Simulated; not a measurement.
## CsNbS3 in I4/mmm, a phase reached by a soft mode: following an unstable mode

Which phase does CsNbS3 in I4/mmm, a phase reached by a soft mode fall into along its unstable mode, and how much energy does it gain?

Calculated with an electronic-structure code; DFT PBEsol, scalar-relativistic, plane waves, PAW; PAW set soft_1.

The structure was built from a prototype and need not be the compound's stable phase.

## Step 1: Starting point

It takes space group I4/mmm (No. 139, tetragonal). The conventional cell has a = 6.892 Å, b = 6.892 Å, c = 9.770 Å, α = 90.00°, β = 90.00°, γ = 90.00°. Nearest to Cs lie 12 S at 3.45 Å. Nearest to Nb lie 6 S at 2.37 to 2.47 Å. Nearest to Nb lie 6 S at 2.40 to 2.52 Å. Nearest to S lie 2 Nb at 2.40 to 2.47 Å and 4 Cs at 3.45 Å. S has 2 Nb at 2.37 to 2.52 Å and 4 Cs at 3.45 Å nearest. Farther neighbours and most contacts between anions are not listed.

Structure file:

```cif
data_structure
_symmetry_space_group_name_H-M 'I4/mmm'
_symmetry_Int_Tables_number 139
_cell_length_a 6.8921
_cell_length_b 6.8921
_cell_length_c 9.7700
_cell_angle_alpha 90.000
_cell_angle_beta 90.000
_cell_angle_gamma 90.000
_cell_volume 464.09
loop_
_atom_site_label
_atom_site_type_symbol
_atom_site_symmetry_multiplicity
_atom_site_Wyckoff_symbol
_atom_site_fract_x
_atom_site_fract_y
_atom_site_fract_z
_atom_site_occupancy
Cs1 Cs 4 d 0.00000 0.50000 0.25000 1
Nb1 Nb 2 a 0.00000 0.00000 0.00000 1
Nb2 Nb 2 b 0.50000 0.50000 0.00000 1
S1 S 8 h 0.25375 0.74625 0.00000 1
S2 S 4 e 0.50000 0.50000 0.25755 1
```

## Step 2: Linear response at the zone centre

This phase was reached earlier by freezing in an unstable mode of a structure of higher symmetry and relaxing. Its zone-centre modes can show that it is still unstable.

Input file input.yaml:

```yaml
crystal:
  lattice:
    - [-3.4460550452, 3.4460550452, 4.8849840725]
    - [3.4460550452, -3.4460550452, 4.8849840725]
    - [3.4460550452, 3.4460550452, -4.8849840725]
  atoms:
    - { symbol: Cs, position: [0.75, 0.25, 0.5] }
    - { symbol: Cs, position: [0.25, 0.75, 0.5] }
    - { symbol: Nb, position: [0.0, 0.0, 0.0] }
    - { symbol: Nb, position: [0.5, 0.5, 0.0] }
    - { symbol: S, position: [0.7462530876, 0.2537469124, 0.0] }
    - { symbol: S, position: [0.2537469124, 0.7462530876, 0.0] }
    - { symbol: S, position: [0.7575482103, 0.7575482103, 0.0] }
    - { symbol: S, position: [0.2424517897, 0.2424517897, 0.0] }
    - { symbol: S, position: [0.2537469124, 0.2537469124, 0.5074938248] }
    - { symbol: S, position: [0.7462530876, 0.7462530876, 0.4925061752] }
kpoints:
  mp_grid: { grid: [6, 6, 6] }
hamiltonian:
  xc: pbesol
  pseudopotentials: { kind: paw, paw: { folder: soft_1 }, xc_functional: pbe }
scf:
  occupations: { method: methfessel_paxton, width: 0.2 }
output:
  eigenvalues: true
phonons:
  method: dfpt
```

Started as:

```
$ dft run input.yaml --threads 4 --pin off --max-ram 16384MiB --backend cpu --events-out ev --progress --plain --runs-dir out
```

Numbers of over 12 decimals in the logs are rounded to 6 here.

The program printed:

```text
Engine: dft, aarch64-unknown-linux-gnu
Pseudopotentials: kind: paw
Pseudopotential: Cs, paw, valence charge 9, recommended cutoff 420 eV (normal), soft_1/Cs.paw
Pseudopotential: Nb, paw, valence charge 13, recommended cutoff 420 eV (normal), soft_1/Nb.paw
Pseudopotential: S, paw, valence charge 6, recommended cutoff 420 eV (normal), soft_1/S.paw
Functional definition: PBEsol
  exchange = pbesol_x
  correlation = pbesol_c
Crystal: 10 atoms, lattice volume = 232.043 Å³
Basis set: ecut = 420 eV, 4573 PW (Γ), exchange–correlation on 96×96×96 points (8 copies of the dense FFT grid, shifted against one another)
Bands: 50, of which v1, the nominal top of the filled ones, is band 40 counted from 1 (39 counted from 0)
Symmetry: 16 space group operations
k-points: 112 of 216 (irreducible under 1 space group operation, time reversal used)
Non-local potential: Cs, projectors of the file, l = 0: 3, l = 1: 2, l = 2: 2, l = 3: 2
Non-local potential: Nb, projectors of the file, l = 0: 3, l = 1: 2, l = 2: 2, l = 3: 1
Non-local potential: S, projectors of the file, l = 0: 2, l = 1: 2, l = 2: 1
PAW form: soft (Blöchl's): semilocal exchange-correlation on the pseudo side does not see the compensation charge
PAW frozen core: Cs, regenerated for the run's functional, and the local potential with it (the file was generated under x = pbe(κ = 0.804, μ = 0.219515), c = pbe(β = 0.066725))
PAW frozen core: Nb, regenerated for the run's functional, and the local potential with it (the file was generated under x = pbe(κ = 0.804, μ = 0.219515), c = pbe(β = 0.066725))
PAW frozen core: S, regenerated for the run's functional, and the local potential with it (the file was generated under x = pbe(κ = 0.804, μ = 0.219515), c = pbe(β = 0.066725))
PAW one-centre angular grid: Cs, 194 points (default); XC on 64 Gauss nodes
PAW one-centre angular grid: Nb, 590 points (default); XC on 64 Gauss nodes
PAW one-centre angular grid: S, 110 points (default); XC on 64 Gauss nodes
Initial density: superposition of atomic densities (chi_scale 0.1, normalization cell, long waves kept (reshape's long-wave potential 0.00 eV rms))
Initial wavefunctions: pseudopotential atomic-orbital guess
Functional: x = pbesol(κ = 0.804, μ = 0.123457), c = pbesol(β = 0.046)
SCF iter   1: F=—  HF=-25486.085279 eV  |F-HF|=—  |Δ(HF+E_count)|=         —  Δρ=5.61e-2  dr2=1.63e1  ethr=3.10e-3  ⟨swp⟩=8.4  Hψ=26588  notcnv=0
preconditioner: auto → Resta (q_TF=auto, 2.285 Å⁻¹)  ε∞=5.5  [insulator: Δε(μ)=0.470 eV  Ē_g=8.897 eV  σ=0.200 eV  W_gap=1.05  n_scr=58 (ndim 8)  ℏωp=18.9 eV  f_vac=0.001  D(μ)=-0.05/eV (n_scr^D=0)  ε∞_Penn≈5.5]
SCF iter   2: F=—  HF=-25482.864853 eV  |F-HF|=—  |Δ(HF+E_count)|=    3.22e0  S|Δr|=    0.00e0  Δρ=2.45e-2  dr2=1.90e0  ethr=3.10e-3  ⟨swp⟩=3.0  Hψ=14461  notcnv=0  defer=202
SCF iter   3: F=—  HF=-25482.477159 eV  |F-HF|=—  |Δ(HF+E_count)|=   3.88e-1  S|Δr|=    0.00e0  Δρ=1.18e-2  dr2=4.10e-1  ethr=2.38e-3  ⟨swp⟩=2.0  Hψ=7597  notcnv=0  defer=202
SCF iter   4: F=—  HF=-25482.327628 eV  |F-HF|=—  |Δ(HF+E_count)|=   1.50e-1  S|Δr|=    0.00e0  Δρ=3.51e-3  dr2=5.79e-2  ethr=5.12e-4  ⟨swp⟩=2.0  Hψ=8469  notcnv=0  defer=202
SCF iter   5: F=—  HF=-25482.323982 eV  |F-HF|=—  |Δ(HF+E_count)|=   3.65e-3  S|Δr|=    0.00e0  Δρ=2.56e-3  dr2=3.61e-2  ethr=7.24e-5  ⟨swp⟩=2.9  Hψ=11307  notcnv=0  defer=199
SCF iter   6: F=—  HF=-25482.319779 eV  |F-HF|=—  |Δ(HF+E_count)|=   4.20e-3  S|Δr|=    0.00e0  Δρ=1.04e-3  dr2=5.69e-3  ethr=4.52e-5  ⟨swp⟩=1.0  Hψ=5401  notcnv=0  defer=199
SCF iter   7: F=—  HF=-25482.319019 eV  |F-HF|=—  |Δ(HF+E_count)|=   7.60e-4  S|Δr|=    0.00e0  Δρ=2.66e-4  dr2=3.44e-4  ethr=7.11e-6  ⟨swp⟩=1.4  Hψ=5489  notcnv=0  defer=199
SCF iter   8: F=—  HF=-25482.318995 eV  |F-HF|=—  |Δ(HF+E_count)|=   2.48e-5  S|Δr|=    0.00e0  Δρ=4.43e-5  dr2=9.14e-6  ethr=4.30e-7  ⟨swp⟩=2.1  Hψ=7224  notcnv=0  defer=199
SCF iter   9: F=—  HF=-25482.318998 eV  |F-HF|=—  |Δ(HF+E_count)|=   3.23e-6  S|Δr|=    0.00e0  Δρ=3.87e-6  dr2=5.48e-8  ethr=1.14e-8  ⟨swp⟩=2.1  Hψ=8460  notcnv=0  defer=199
SCF iter  10: F=—  HF=-25482.318859 eV  |F-HF|=—  |Δ(HF+E_count)|=   1.39e-4  S|Δr|=    0.00e0  Δρ=3.03e-6  dr2=4.52e-8  ethr=6.85e-11  ⟨swp⟩=2.4  Hψ=9959  notcnv=0  defer=199
SCF iter  11: F=—  HF=-25482.318859 eV  |F-HF|=—  |Δ(HF+E_count)|=   5.53e-9  S|Δr|=    0.00e0  Δρ=4.29e-7  dr2=6.11e-10  ethr=5.66e-11  ⟨swp⟩=2.7  Hψ=8205  notcnv=0  defer=199
SCF iter  12: F=—  HF=-25482.318859 eV  |F-HF|=—  |Δ(HF+E_count)|=  2.55e-10  S|Δr|=    0.00e0  Δρ=1.05e-7  dr2=4.60e-11  ethr=1.00e-12  ⟨swp⟩=2.1  Hψ=8298  notcnv=0  defer=199
SCF iter  13: F=-25482.318859 eV  HF=-25482.318859 eV  |F-HF|=3.64e-12  |Δ(HF+E_count)|=  7.28e-12  S|Δr|=    0.00e0  Δρ=2.11e-8  dr2=2.27e-12  ethr=1.00e-12  ⟨swp⟩=17.1  Hψ=32239  notcnv=0
SCF 1 converged in 13 iterations: F = -25482.318859 eV  dr2 = 2.27e-12
  greatest PAW one-centre occupation: 0.998 electrons in one spin orbital (limit 2), on the Nb atom at site 2 (counted from 0), in its partial waves of l = 0
DFPT response loops at Γ: preconditioner auto → Kerker (q_TF=auto, 2.285 Å⁻¹) (partly filled bands, converged f_vac=0.001); β = 1.00, the filter's whole step (`scf.mixing.beta` (0.50) is not read by the response loops under this deck's `scf.mixing.preconditioner`; to damp them name `kerker` or `kerker_dos`, under which they read `scf.mixing.beta`, and type it under 1.00, their step now; both keys bind the ground state too); Broyden in place of MSR1
SCF converged after 13 iterations
Stability not checked: this state was not tested for a lower state beside it, because cold or Methfessel-Paxton smearing, or corrected tetrahedra, fill the levels in a way that the test cannot read (fill_not_monotonic; see scf.lower_state_search)
Free energy (F): -25482.318859 eV
Harris-Foulkes:  -25482.318859 eV  (|F-HF|=3.64e-12)
Internal energy: -25482.329759 eV  (E = F + TS)
E sigma→0 (E₀):  -25482.321584 eV
Entropy (-TS):   0.010900 eV (1.090 meV/atom)
Fermi energy:    7.824148 eV
Step filling:    the computed levels leave a gap of 0.0709 eV = 0.4 smearing widths at the electron count; against every level under it full and every level over it empty, smearing changes F+E_penalty+E_count by +2.644 meV and its σ→0 estimate by -0.081 meV
--- Per-component energies (eV) ---
  E_band       = -377.660761
  E_kinetic    = 1668.124046
  E_local      = -3411.415978  (includes V_loc(G=0)·N_el)
  E_nonlocal   = 443.037656
  E_hartree    = 1202.541127
  E_xc         = -1215.588198
  E_vxc        = -1173.452234  (∫ρ·V_xc dr)
  E_paw        = -19558.590266  (= ΣΔE_a)
  E_vpaw       = -309.036500  (= ΣTr[D̂ρ^β])
  E_aug_tail   = 0.000072  (compensation charges beyond the density's cutoff)
  E_ewald      = -4611.475661
  E_core_change = 1.037443  (= ΣΔE_core)
  E_smearing   = 0.010900  (= −TS)
  E_closure    = -0.000000  (closes the sum)
  Σ components = -25482.318859   (vs F -25482.318859, Δ=0.00e0)
--- Band table (eV; the first three rows and the last of 112) ---
  k-point 0: bands = [... 36 lower, 7.2158, 7.6086, 7.6109, 7.6109, 7.9769, 8.0570, 8.0570, 9.2744, ... 6 higher]
  k-point 1: bands = [... 36 lower, 7.2275, 7.2409, 7.5869, 7.6177, 8.0448, 8.3128, 8.3615, 9.3029, ... 6 higher]
  k-point 2: bands = [... 36 lower, 6.9110, 7.1156, 7.1157, 7.1677, 8.0216, 9.3328, 9.3580, 9.3736, ... 6 higher]
  k-point 111: bands = [... 36 lower, 6.5751, 7.0580, 7.0580, 7.2863, 7.9197, 9.3657, 9.7775, 9.7775, ... 6 higher]
--- Phonons (Γ-DFPT): 10 representative perturbations + reference, on 112 of 216 k-points (Σ response iterations 33) ---
  k mesh reduced under 1 symmetry operation, with k and −k counted as one. Each operation leaves every solved perturbation unchanged. A smaller set is not used because it would not reduce the number of displacements times k-points to solve
  ASR residual: 6.076e-5 → 0.000e0 eV/Å²; symmetrization residual: 8.198e-6 eV/Å²
  ASR residual per site (eV/Å²): 8.74e-6 8.74e-6 2.33e-5 6.08e-5 3.20e-5 3.20e-5 3.74e-5 3.74e-5 3.20e-5 3.20e-5
  Γ frequencies (cm⁻¹): -98.41 0.00 0.00 0.00 74.07 74.36 74.36 74.86 74.86 78.77 102.14 106.97 106.97 114.45 119.08 119.08 161.85 161.85 162.98 205.89 206.47 206.47 222.06 222.06 223.55 258.86 298.48 298.48 317.89 445.59
  non-analytic LO–TO correction: not included (Born effective charges unavailable; polar crystals: no LO–TO splitting at Γ)
```

It took 6.5 min on 4 threads of Arm Neoverse V2, shared host; peak memory 4.4 GiB.

In the SCF lines HF is the Harris–Foulkes energy and dr2 the Hartree energy of the density residual, in eV; the loop may stop once dr2 is under the threshold and the program's other checks hold. Hψ counts applications of the Hamiltonian.

This step gave:

* volume per atom: 23.20 Å³
* gap on the k-mesh: 0.07087 eV
* sum-rule residual before enforcement: 6.08e-5 eV/Å²
* point group: 4/mmm
* highest optical mode at the zone centre (no LO-TO term): 445.6 cm⁻¹
* lowest optical zone-centre mode: -98.41 cm⁻¹

Patterns of degenerate modes are one choice out of their space. The modes at Γ (shares of kinetic energy by element, %) (negative means imaginary):

```csv
mode,frequency (cm⁻¹),symmetry,Cs %,Nb %,S %
1,-98.4,B2g,0,0,100
2,0.0,acoustic,41,29,30
3,0.0,acoustic,41,29,30
4,0.0,acoustic,41,29,30
5,74.1,B1g,98,0,2
6,74.4,Eg,97,0,3
7,74.4,Eg,97,0,3
8,74.9,Eu,28,68,4
9,74.9,Eu,28,68,4
10,78.8,A2u,28,70,2
11,102.1,A2g,0,0,100
12,107.0,Eg,0,0,100
13,107.0,Eg,0,0,100
14,114.5,A2u,30,17,53
15,119.1,Eu,30,7,63
16,119.1,Eu,30,7,63
17,161.8,Eu,0,0,100
18,161.8,Eu,0,0,100
19,163.0,B1u,0,0,100
20,205.9,A2u,1,64,36
21,206.5,Eu,0,88,11
22,206.5,Eu,0,88,11
23,222.1,Eg,3,0,97
24,222.1,Eg,3,0,97
25,223.6,B1g,2,0,98
26,258.9,A1g,0,0,100
27,298.5,Eu,0,8,92
28,298.5,Eu,0,8,92
29,317.9,A2u,0,21,79
30,445.6,A1g,0,0,100
```

Displacements in mode 1 (-98.4 cm⁻¹), the largest set to 1:
```
Cs1  0.00  0.00  0.00
Cs2  0.00  0.00  0.00
Nb3  0.00  0.00  0.00
Nb4  0.00  0.00  0.00
S5  -1.00  1.00  0.00
S6   1.00 -1.00  0.00
S7   0.00  0.00  0.00
S8   0.00  0.00  0.00
S9   1.00  1.00  0.00
S10 -1.00 -1.00  0.00
```

Displacements in mode 9 (74.9 cm⁻¹), the largest set to 1:
```
Cs1  0.41 -0.46  0.00
Cs2  0.41 -0.46  0.00
Nb3 -0.89  1.00  0.00
Nb4 -0.60  0.68  0.00
S5   0.02 -0.06  0.00
S6   0.02 -0.06  0.00
S7   0.18 -0.20  0.00
S8   0.18 -0.20  0.00
S9   0.27 -0.27  0.00
S10  0.27 -0.27  0.00
```

Before it was imposed, the acoustic sum rule was missed by 6.1e-5 eV/Å². Small misses are needed for a sound result but don't prove that mesh and cutoff are converged. The lowest optical mode is imaginary, 98.4i cm⁻¹, so the energy falls along it.

## Step 3: The mode frozen in, largest atomic shift 0 Å

The mode followed lies at Γ with frequency 98.4i cm⁻¹, the softest among the wavevectors solved. At small amplitude the distorted cell has space group no. 69 by a symmetry search on the positions. The undistorted cell that holds it gives the zero of energy on the same k mesh.

input.yaml, as its differences from that of step 2:

```diff
@@ -24,4 +24,4 @@
 output:
+  forces: true
+  stress: true
   eigenvalues: true
-phonons:
-  method: dfpt
```

The program printed:

```text
[...]
Crystal: 10 atoms, lattice volume = 232.043 Å³
Basis set: ecut = 420 eV, 4573 PW (Γ), exchange–correlation on 96×96×96 points (8 copies of the dense FFT grid, shifted against one another)
Bands: 50, of which v1, the nominal top of the filled ones, is band 40 counted from 1 (39 counted from 0)
Symmetry: 16 space group operations
[...]
k-points: 30 of 216
[...]
k-point 0: bands = [... 36 lower, 7.2158, 7.6086, 7.6109, 7.6109, 7.9769, 8.0570, 8.0570, 9.2744, ... 6 higher]
  k-point 1: bands = [... 36 lower, 7.2275, 7.2409, 7.5869, 7.6177, 8.0448, 8.3128, 8.3615, 9.3029, ... 6 higher]
  k-point 2: bands = [... 36 lower, 6.9110, 7.1156, 7.1156, 7.1678, 8.0216, 9.3329, 9.3580, 9.3736, ... 6 higher]
  k-point 29: bands = [... 36 lower, 6.5750, 7.0580, 7.0580, 7.2863, 7.9197, 9.3658, 9.7776, 9.7776, ... 6 higher]
[key lines of the parts left out:]
SCF converged after 10 iterations
Free energy (F): -25482.318859 eV
Fermi energy:    7.824147 eV
P = ⅓ Tr σ = -0.0014 GPa (-0.014 kbar)
```

Elapsed: 5.9 s, on 4 threads; peak memory 0.76 GiB; 23 s of CPU time.

Numbers from this step:

```
pressure                         : -0.001391 GPa
gap on the k-mesh                : 0.07091 eV
energy from the undistorted cell : 0 meV/atom
```

The run ends at a pressure of 0.00 GPa, with forces up to 9.9e-4 eV/Å.

## Step 4: The mode frozen in, largest atomic shift 0.04 Å

The atoms are moved along the unstable eigenvector, the largest shift by 0.04 Å, with the cell fixed.

input.yaml, the sections that differ from step 3:

```yaml
crystal:
  lattice:
    - [-3.4460550452, 3.4460550452, 4.8849840725]
    - [3.4460550452, -3.4460550452, 4.8849840725]
    - [3.4460550452, 3.4460550452, -4.8849840725]
  atoms:
    - { symbol: Cs, position: [0.75, 0.25, 0.5] }
    - { symbol: Cs, position: [0.25, 0.75, 0.5] }
    - { symbol: Nb, position: [0.0, 0.0, 0.0] }
    - { symbol: Nb, position: [0.5, 0.5, 0.0] }
    - { symbol: S, position: [0.75035695, 0.24964305, 0.0] }
    - { symbol: S, position: [0.24964305, 0.75035695, 0.0] }
    - { symbol: S, position: [0.7575482103, 0.7575482103, 0.0] }
    - { symbol: S, position: [0.2424517897, 0.2424517897, 0.0] }
    - { symbol: S, position: [0.2578507748, 0.2578507748, 0.5157015495] }
    - { symbol: S, position: [0.7421492252, 0.7421492252, 0.4842984505] }
# kpoints, hamiltonian, scf, output: as in step 3
```

The program printed:

```text
[...]
Crystal: 10 atoms, lattice volume = 232.043 Å³
Basis set: ecut = 420 eV, 4573 PW (Γ), exchange–correlation on 96×96×96 points (8 copies of the dense FFT grid, shifted against one another)
Bands: 50, of which v1, the nominal top of the filled ones, is band 40 counted from 1 (39 counted from 0)
Symmetry: 8 space group operations
[...]
k-points: 46 of 216
[...]
k-point 0: bands = [... 36 lower, 7.1849, 7.6100, 7.6130, 7.6133, 8.0118, 8.0285, 8.1221, 9.2737, ... 5 higher]
  k-point 1: bands = [... 36 lower, 7.2075, 7.2260, 7.5655, 7.5989, 7.9982, 8.3558, 8.4132, 9.3149, ... 5 higher]
  k-point 2: bands = [... 36 lower, 6.8929, 7.1270, 7.1270, 7.2337, 7.9718, 9.3454, 9.3750, 9.3938, ... 5 higher]
  k-point 45: bands = [... 36 lower, 6.5756, 7.0593, 7.0635, 7.2312, 7.9786, 9.3619, 9.7547, 9.8090, ... 5 higher]
[key lines of the parts left out:]
SCF converged after 10 iterations
Free energy (F): -25482.318498 eV
Fermi energy:    7.822345 eV
P = ⅓ Tr σ = 0.1159 GPa (1.159 kbar)
```

Elapsed: 8.4 s, on 4 threads; peak memory 0.85 GiB.

Numbers from this step:

| Item | Value |
| --- | --- |
| pressure | 0.1159 GPa |
| gap on the k-mesh | 0.2408 eV |
| energy from the undistorted cell | -0.15 meV/atom |

The energy, extrapolated to zero smearing, is -0.15 meV/atom against the undistorted cell.

The run ends at a pressure of 0.12 GPa, with forces up to 0.086 eV/Å.

## Step 5: Energy along the mode, all amplitudes (two of the runs are shown above)

An imaginary frequency means negative curvature, so the energy should fall and then rise again as anharmonic terms take over.

This step gave:

```
depth at the lowest point sampled  : 0.15 meV/atom
largest atomic shift at that point : 0.04 Å
```

Table of energy from the parent by largest atomic shift:

```csv
largest atomic shift (Å),energy from the parent (meV/atom)
0.0000,0
0.0400,-0.15
0.0800,3.13
0.1400,19.9
```

Displacement at unit largest shift by atom:

```csv
atom,x (Å),y (Å),z (Å),size
Cs1,0.000,0.000,0.000,0.000
Cs2,0.000,0.000,0.000,0.000
Nb3,0.000,0.000,0.000,0.000
Nb4,0.000,0.000,0.000,0.000
S5,-0.707,0.707,0.000,1.000
S6,0.707,-0.707,0.000,1.000
S7,0.000,0.000,0.000,0.000
S8,0.000,0.000,0.000,0.000
S9,0.707,0.707,0.000,1.000
S10,-0.707,-0.707,0.000,1.000
```

The lowest of the steps tried is at 0.04 Å, 0.15 meV/atom below the parent; the bottom of the well need not coincide with a step.

(Part 1 of 2 ends here.)

[Logs are printed without paths, hosts, clocks, repeated set-up lines and the standing remarks that a program may print on its own settings, such as how far it seeks lower states.]

[Hosts, paths, dates, database ids (printed as entryN), source tags and the programs' standing remarks are cut or masked in the printed files.]
